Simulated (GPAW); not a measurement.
Two runs on PtSeS (1T multilayer).

The cell holds 6 atoms: 2 Pt, 2 S and 2 Se. Its edges and angles: a = 3.617 Å, b = 3.617 Å, c = 19.200 Å, α = 90.0°, β = 90.0°, γ = 120.0°. It derives from PtSeS. Vacuum lies along c.

```xyz
6
Lattice="3.6170 0.0000 0.0000 -1.8085 3.1324 0.0000 0.0000 0.0000 19.2000" Properties=species:S:1:pos:R:3
Pt    0.0000    0.0000    7.2916
S     0.0000    2.0883    8.4570
Se    1.8085    1.0441    5.9709
Pt    0.0000    0.0000   11.9960
S     0.0000    2.0883   13.1757
Se    1.8085    1.0441   10.7078
```

The structure was relaxed with LDA. The runs that relaxed it are not among those shown. Spin-orbit coupling is left out unless a run names it.

The first (GPAW, one-shot HSE06 on LDA, PAW, 9×9×1 mesh, static) moved the gap on the mesh from 0.27 eV to 0.83 eV.

Q: What gap does the second give (GPAW, G0W0 on LDA, extrapolated in the cutoff, PAW, 9×9×1 mesh, screening to 80 eV, full frequency, Hilbert transform)?

1.12 eV, that is +0.29 eV from the first. The hybrid holds a fixed share of exchange, while G0W0 computes the screening of this system.

These stock PAW sets were not made for GW; the filled d or f shell of Se lies in the frozen core, which bears on start and correction.

The program warns of a poor linear fit in the extrapolation of some level, so the extrapolated values are rough.

Wall times in the study that this comes from, which may hold more runs than are used here (GPAW, PtSeS, 6 atoms, cutoff 450 eV):

| run | level | k-mesh | bands | screening cutoff | frequencies | hardware | wall time |
| --- | --- | --- | --- | --- | --- | --- | --- |
| SCF | LDA | 12×12×1 | – | – | – | 8 MPI ranks of Arm Neoverse V1, shared host | 39 s |
| states at fixed density | LDA | 9×9×1 | 363 | – | – | 8 MPI ranks of Arm Neoverse V1, shared host | 6.8 min |
| hybrid levels | HSE06 on LDA | 9×9×1 | – | – | – | 8 MPI ranks of Arm Neoverse V1, overloaded host | 47 s |
| G0W0 | LDA | 9×9×1 | – | 80 eV | full frequency | 8 MPI ranks of Arm Neoverse V1, shared host | 34 min |

Each time is that of one step. Some steps read the files of earlier runs, which need not all be listed here.

[Paths, hosts, dates, memory and timing lines, banners, echoed tables and standing remarks are left out of the program output.]

[Logs are printed without paths, hosts, clocks, repeated set-up lines and the standing remarks that a program may print on its own settings, such as how far it seeks lower states.]

[Runs of the session that timed out or met a known fault of the program may be left out.]

[Hosts, paths, dates, database ids (printed as entryN), source tags and the programs' standing remarks are cut or masked in the printed files.]
